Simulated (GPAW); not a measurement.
# O K-edge XANES of fluorite (ZrO2)₁₋ₓ(TiO2)ₓ at x = 0

What does the O K edge look like in fluorite (ZrO2)₁₋ₓ(TiO2)ₓ at x = 0?

Program: GPAW 26.7.0. Level of theory: X-ray absorption from dipole matrix elements to empty bands, plane-wave PAW PBE. Results are calculated unless marked as measured.

This is a report of a sequence of runs, with most program output left out.

### 1. The starting structure

It takes space group Fm-3m (No. 225, cubic). Conventional cell: a = 5.090 Å, b = 5.090 Å, c = 5.090 Å, α = 90.00°, β = 90.00°, γ = 90.00°. Zr has 8 O at 2.20 Å nearest. O has 4 Zr at 2.20 Å nearest. 24-atom fluorite cell, 0 of 8 Zr sites taken by Ti at random, lattice constants typed for the ends and interpolated (Vegard). Farther neighbours and most contacts between anions are not listed.

Structure file:

```xyz
24
Lattice="10.1800 0.0000 0.0000 0.0000 5.0900 0.0000 0.0000 0.0000 5.0900" Properties=species:S:1:pos:R:3 pbc="T T T"
Zr    0.0000    0.0000    0.0000
O     1.2725    1.2725    1.2725
O     3.8175    3.8175    3.8175
Zr    0.0000    2.5450    2.5450
O     1.2725    3.8175    3.8175
O     3.8175    1.2725    1.2725
Zr    2.5450    0.0000    2.5450
O     3.8175    1.2725    3.8175
O     1.2725    3.8175    1.2725
Zr    2.5450    2.5450    0.0000
O     3.8175    3.8175    1.2725
O     1.2725    1.2725    3.8175
Zr    5.0900    0.0000    0.0000
O     6.3625    1.2725    1.2725
O     8.9075    3.8175    3.8175
Zr    5.0900    2.5450    2.5450
O     6.3625    3.8175    3.8175
O     8.9075    1.2725    1.2725
Zr    7.6350    0.0000    2.5450
O     8.9075    1.2725    3.8175
O     6.3625    3.8175    1.2725
Zr    7.6350    2.5450    0.0000
O     8.9075    3.8175    1.2725
O     6.3625    1.2725    3.8175
```

### 2. Ground state of the crystal

The ground state comes first: it tells whether the system has a gap, which decides how the excited electron is treated.

Contents of scf.py:

```python
import numpy as np
from ase import Atoms
from ase.parallel import parprint, paropen
from gpaw import GPAW, PW, FermiDirac, Mixer, MixerDif, setup_paths
from gpaw.test import gen
setup_paths.insert(0, '.')
gen('O', name='nch1s', xcname='PBE', corehole=(1, 0, 0), write_xml=True)
from gpaw.mpi import world
world.barrier()

atoms = Atoms('ZrO2ZrO2ZrO2ZrO2ZrO2ZrO2ZrO2ZrO2',
    cell=[[10.18, 0, 0],
     [0, 5.09, 0],
     [0, 0, 5.09]],
    scaled_positions=[[0, 0, 0],
     [0.125, 0.25, 0.25],
     [0.375, 0.75, 0.75],
     [0, 0.5, 0.5],
     [0.125, 0.75, 0.75],
     [0.375, 0.25, 0.25],
     [0.25, 0, 0.5],
     [0.375, 0.25, 0.75],
     [0.125, 0.75, 0.25],
     [0.25, 0.5, 0],
     [0.375, 0.75, 0.25],
     [0.125, 0.25, 0.75],
     [0.5, 0, 0],
     [0.625, 0.25, 0.25],
     [0.875, 0.75, 0.75],
     [0.5, 0.5, 0.5],
     [0.625, 0.75, 0.75],
     [0.875, 0.25, 0.25],
     [0.75, 0, 0.5],
     [0.875, 0.25, 0.75],
     [0.625, 0.75, 0.25],
     [0.75, 0.5, 0],
     [0.875, 0.75, 0.25],
     [0.625, 0.25, 0.75]],
    pbc=True)
atoms.calc = calc = GPAW(legacy_gpaw=True, mode=PW(500, force_complex_dtype=True), xc='PBE', setups={1: 'nch1s'},
    kpts={'size': (3, 5, 5), 'gamma': True}, occupations=FermiDirac(0.05),
    charge=0, mixer=Mixer(0.1, 5, 50), maxiter=150,
    convergence={'density': 0.0001, 'eigenstates': 1e-6}, txt='scf.txt')
energy = atoms.get_potential_energy() + calc.get_reference_energy()
ef = calc.get_fermi_level()
out = dict(energy=energy, fermi=ef, forces=atoms.get_forces().tolist())
parprint(f'all-electron energy {energy:.4f} eV, Fermi level {ef:.4f} eV')
ev = np.array([[calc.get_eigenvalues(k, s) for k in range(len(calc.get_ibz_k_points()))] for s in range(calc.get_number_of_spins())])
out['homo'], out['lumo'], out['counts'] = ev[ev < ef].max(), ev[ev > ef].min(), sorted(set((ev < ef).sum((0, 2)).tolist()))
out['filled'] = (ev[:, 0] < ef).sum(1).tolist()
import json
with paropen('out.json', 'w') as f:
    json.dump(out, f)
```

Launch:

```sh
OMP_NUM_THREADS=1 mpirun -n 4 gpaw python scf.py
```

It took 2.4 min on 4 MPI ranks of AMD EPYC 9B14 (Zen 4), shared host; peak memory 0.5 GiB; 9.4 min of CPU time.

The mesh shows a gap of 3.36 eV. The excited electron is kept all the same, so that all members of the series, with or without a gap, are treated alike.

### 3. Reference energy of the cell

The photon energy needs a difference of total energies, so the cell and mesh of the coming hole run are first run without a hole.

Edit scf.py of step 2 so:

```diff
@@ -40,3 +40,3 @@
 atoms.calc = calc = GPAW(legacy_gpaw=True, mode=PW(500, force_complex_dtype=True), xc='PBE', setups={1: 'nch1s'},
-    kpts={'size': (3, 5, 5), 'gamma': True}, occupations=FermiDirac(0.05),
+    kpts={'size': (2, 4, 4), 'gamma': True}, occupations=FermiDirac(0.02),
     charge=0, mixer=Mixer(0.1, 5, 50), maxiter=150,
```

Run time: 99 s. Hardware: 4 MPI ranks; peak memory 0.44 GiB; 6.6 min of CPU time.

Reference energy: -816019.280 eV with the cores included.

### 4. Spectrum with XCH, O atom 2

The holes are 5.1 Å apart. In GPAW the data set carries the hole's charge, so charge=0 means a charged cell and charge=-1 a neutral one. The excited electron is kept in the cell, where it fills the lowest empty states and screens the hole. After the field has converged, empty bands are computed with the density fixed and the dipole matrix elements are summed.

The absorber has 4 Zr at 2.20 Å (tetrahedral).

Contents of xas.py:

```python
import numpy as np
from ase import Atoms
from ase.parallel import parprint, paropen
from gpaw import GPAW, PW, FermiDirac, Mixer, MixerDif, setup_paths
from gpaw.test import gen
setup_paths.insert(0, '.')
gen('O', name='fch1s', xcname='PBE', corehole=(1, 0, 1), write_xml=True)
from gpaw.mpi import world
world.barrier()

atoms = Atoms('ZrO2ZrO2ZrO2ZrO2ZrO2ZrO2ZrO2ZrO2',
    cell=[[10.18, 0, 0],
     [0, 5.09, 0],
     [0, 0, 5.09]],
    scaled_positions=[[0, 0, 0],
     [0.125, 0.25, 0.25],
     [0.375, 0.75, 0.75],
     [0, 0.5, 0.5],
     [0.125, 0.75, 0.75],
     [0.375, 0.25, 0.25],
     [0.25, 0, 0.5],
     [0.375, 0.25, 0.75],
     [0.125, 0.75, 0.25],
     [0.25, 0.5, 0],
     [0.375, 0.75, 0.25],
     [0.125, 0.25, 0.75],
     [0.5, 0, 0],
     [0.625, 0.25, 0.25],
     [0.875, 0.75, 0.75],
     [0.5, 0.5, 0.5],
     [0.625, 0.75, 0.75],
     [0.875, 0.25, 0.25],
     [0.75, 0, 0.5],
     [0.875, 0.25, 0.75],
     [0.625, 0.75, 0.25],
     [0.75, 0.5, 0],
     [0.875, 0.75, 0.25],
     [0.625, 0.25, 0.75]],
    pbc=True)
atoms.calc = calc = GPAW(legacy_gpaw=True, mode=PW(500, force_complex_dtype=True), xc='PBE', setups={1: 'fch1s'},
    kpts={'size': (2, 4, 4), 'gamma': True}, occupations=FermiDirac(0.04),
    charge=-1, mixer=Mixer(0.1, 5, 50), maxiter=150,
    convergence={'density': 0.0001, 'eigenstates': 1e-6}, txt='scf.txt')
energy = atoms.get_potential_energy() + calc.get_reference_energy()
ef = calc.get_fermi_level()
out = dict(energy=energy, fermi=ef, forces=atoms.get_forces().tolist())
parprint(f'all-electron energy {energy:.4f} eV, Fermi level {ef:.4f} eV')
ev = np.array([[calc.get_eigenvalues(k, s) for k in range(len(calc.get_ibz_k_points()))] for s in range(calc.get_number_of_spins())])
out['homo'], out['lumo'], out['counts'] = ev[ev < ef].max(), ev[ev > ef].min(), sorted(set((ev < ef).sum((0, 2)).tolist()))
out['filled'] = (ev[:, 0] < ef).sum(1).tolist()

from ase.units import Ha
from gpaw.xas import dipole_matrix_elements
nb = int(calc.get_number_of_electrons() / 2) + 176
top, nb = nb, nb + 8 + nb // 12
nscf = calc.fixed_density(kpts={'size': (3, 5, 5), 'gamma': True}, nbands=nb,
    convergence={'bands': top, 'eigenstates': 5e-3}, maxiter=60, txt='nscf.txt')
cell = atoms.cell.array
ops = [cell.T @ U.T @ np.linalg.inv(cell.T) for U in nscf.wfs.kd.symmetry.op_scc]
filled = [96]  # bands filled in the ground state, by spin
E = np.arange(-6, 30, 0.1)
fwhm = np.interp(E, [4, 25], [0.9, 3.5])
Y, X, zero, highest = 0, 0, 1e9, 1e9
for spin in range(nscf.get_number_of_spins()):
    wfs = nscf.wfs
    mine = wfs.bd.get_slice()  # this rank's bands
    A = dipole_matrix_elements(wfs.setups[1])
    eps = np.zeros((wfs.kd.nibzkpts, nb))
    d = np.zeros((3, A.shape[1], wfs.kd.nibzkpts, nb), complex)
    for kpt in wfs.kpt_u:
        if kpt.s == spin and 1 in kpt.P_ani:
            eps[kpt.k, mine] = kpt.eps_n * Ha
            d[:, :, kpt.k, mine] = (kpt.weight * wfs.nspins / 2) ** 0.5 * np.inner(A, kpt.P_ani[1])
    world.sum(eps)
    world.sum(d)
    T = np.einsum('amkn,bmkn->abkn', d, d.conj()).real
    T = sum(np.einsum('ai,ijkn,bj->abkn', R, T, R) for R in ops) / len(ops)
    empty = np.ones_like(eps, bool) & (np.arange(nb) >= filled[spin])
    zero, highest = min(zero, eps[empty].min()), min(highest, eps[:, top - 1].min())
    lines = [(eps, T, empty)] if spin == 0 else lines + [(eps, T, empty)]
for eps, T, empty in lines:
    f = np.einsum('aakn->akn', T).reshape(3, -1)
    x = eps.ravel() - zero
    w = np.interp(x, E, fwhm) / 2.35482
    g = np.exp(-0.5 * ((E[:, None] - x) / w) ** 2) / (w * (2 * np.pi) ** 0.5)
    Y = Y + (f * empty.ravel()) @ g.T
    X = X + (f * ~empty.ravel()) @ g.T
out.update(E=E.round(2).tolist(), xas=Y.tolist(), xes=X.tolist(), zero=zero, valid=highest - zero, nk=len(eps), nb=nb)
for i in range(0, len(E), 10):
    parprint(f'{E[i]:7.2f}', *(f'{v:10.3e}' for v in Y[:, i]))
import json
with paropen('out.json', 'w') as f:
    json.dump(out, f)
```

Launch:

```sh
OMP_NUM_THREADS=1 mpirun -n 4 gpaw python xas.py
```

Wall time 4.3 min (4 MPI ranks); peak memory 0.8 GiB; 17 min of CPU time.

The O K spectrum, O atom 2, excited-electron core hole (neutral cell) (energy from the bottom of the conduction band, which holds the excited electron; intensity scaled to a mean of 1 over the first 20 eV):

```csv
E (eV),intensity
-2.00,0.00
-1.25,0.00
-0.50,0.07
0.25,1.40
1.00,1.06
1.75,0.14
2.50,0.71
3.25,2.50
4.00,3.00
4.75,1.20
5.50,0.74
6.25,0.69
7.00,0.60
7.75,0.46
8.50,0.30
9.25,0.42
10.00,0.98
10.75,1.42
11.50,1.43
12.25,1.35
13.00,1.28
13.75,1.11
14.50,0.94
15.25,0.90
16.00,0.89
16.75,0.80
17.50,0.67
18.25,0.58
19.00,0.61
19.75,0.74
20.50,0.93
21.25,1.10
22.00,1.18
22.75,1.11
23.50,0.93
24.25,0.73
25.00,0.58
25.75,0.50
26.50,0.48
27.25,0.48
28.00,0.49
28.75,0.52
29.50,0.58
```

Main maxima below 24 eV (height): 0.5 eV (1.76), 3.8 eV (3.23), 11.1 eV (1.46) and 22.0 eV (1.18). A K edge sees empty p states; the first features are O p mixed into the empty d states of the Zr neighbours, and the broad ones above probably into the cations' higher empty bands.

The total-energy difference is 539.83 eV. One term is added: -8.91 eV, since the hole is spin-paired here and a spin-polarised one costs that much less in the free atom (computed apart). The photon energy is then 530.92 eV. The functional leaves an error of a few eV in such absolute values.

### 5. Summary of results

| Item | Value |
| --- | --- |
| absorber and edge | O K, atom 2 of the ground-state input (counted from 1) |
| surroundings | 4 Zr at 2.20 Å (tetrahedral) |
| highest intensity below 16 eV | 3.8 eV above the zero, height 3.23 |
| photon energy of the zero, with the added terms | 530.9 eV (raw 539.8 eV; uncertain by a few eV) |

In words: The O K edge of atom 2, with 4 Zr at 2.20 Å (tetrahedral), has its highest intensity of the first 16 eV at 3.8 eV above the zero, near 535 eV in photon energy (uncertain by a few eV), 3.2 times the mean level of the first 20 eV (Gaussian full width 0.9 eV up to 4 eV, rising linearly to 3.5 eV at 25 eV). The holes are only 5.1 Å apart, so the shape is probably not converged with cell size; no larger cell was run here. The mesh is coarse (0.25 Å⁻¹ between points), so small maxima may be mesh ripples. Lifetime broadening is put in by hand, and intensities beyond about 20 eV depend on it and on the partial waves.

[Logs are printed without paths, hosts, clocks, repeated set-up lines and the standing remarks that a program may print on its own settings, such as how far it seeks lower states.]

[Hosts, paths, dates, database ids (printed as entryN), source tags and the programs' standing remarks are cut or masked in the printed files.]

[Lists of maxima count a maximum above −3 eV only where it reaches 4 % of the highest in the window and stands out from its surroundings by 2 % of it (1.5 % where it reaches 55 %); shoulders and weaker maxima are passed over, and of the rest the first, up to two pre-edge ones and the few strongest are named.]
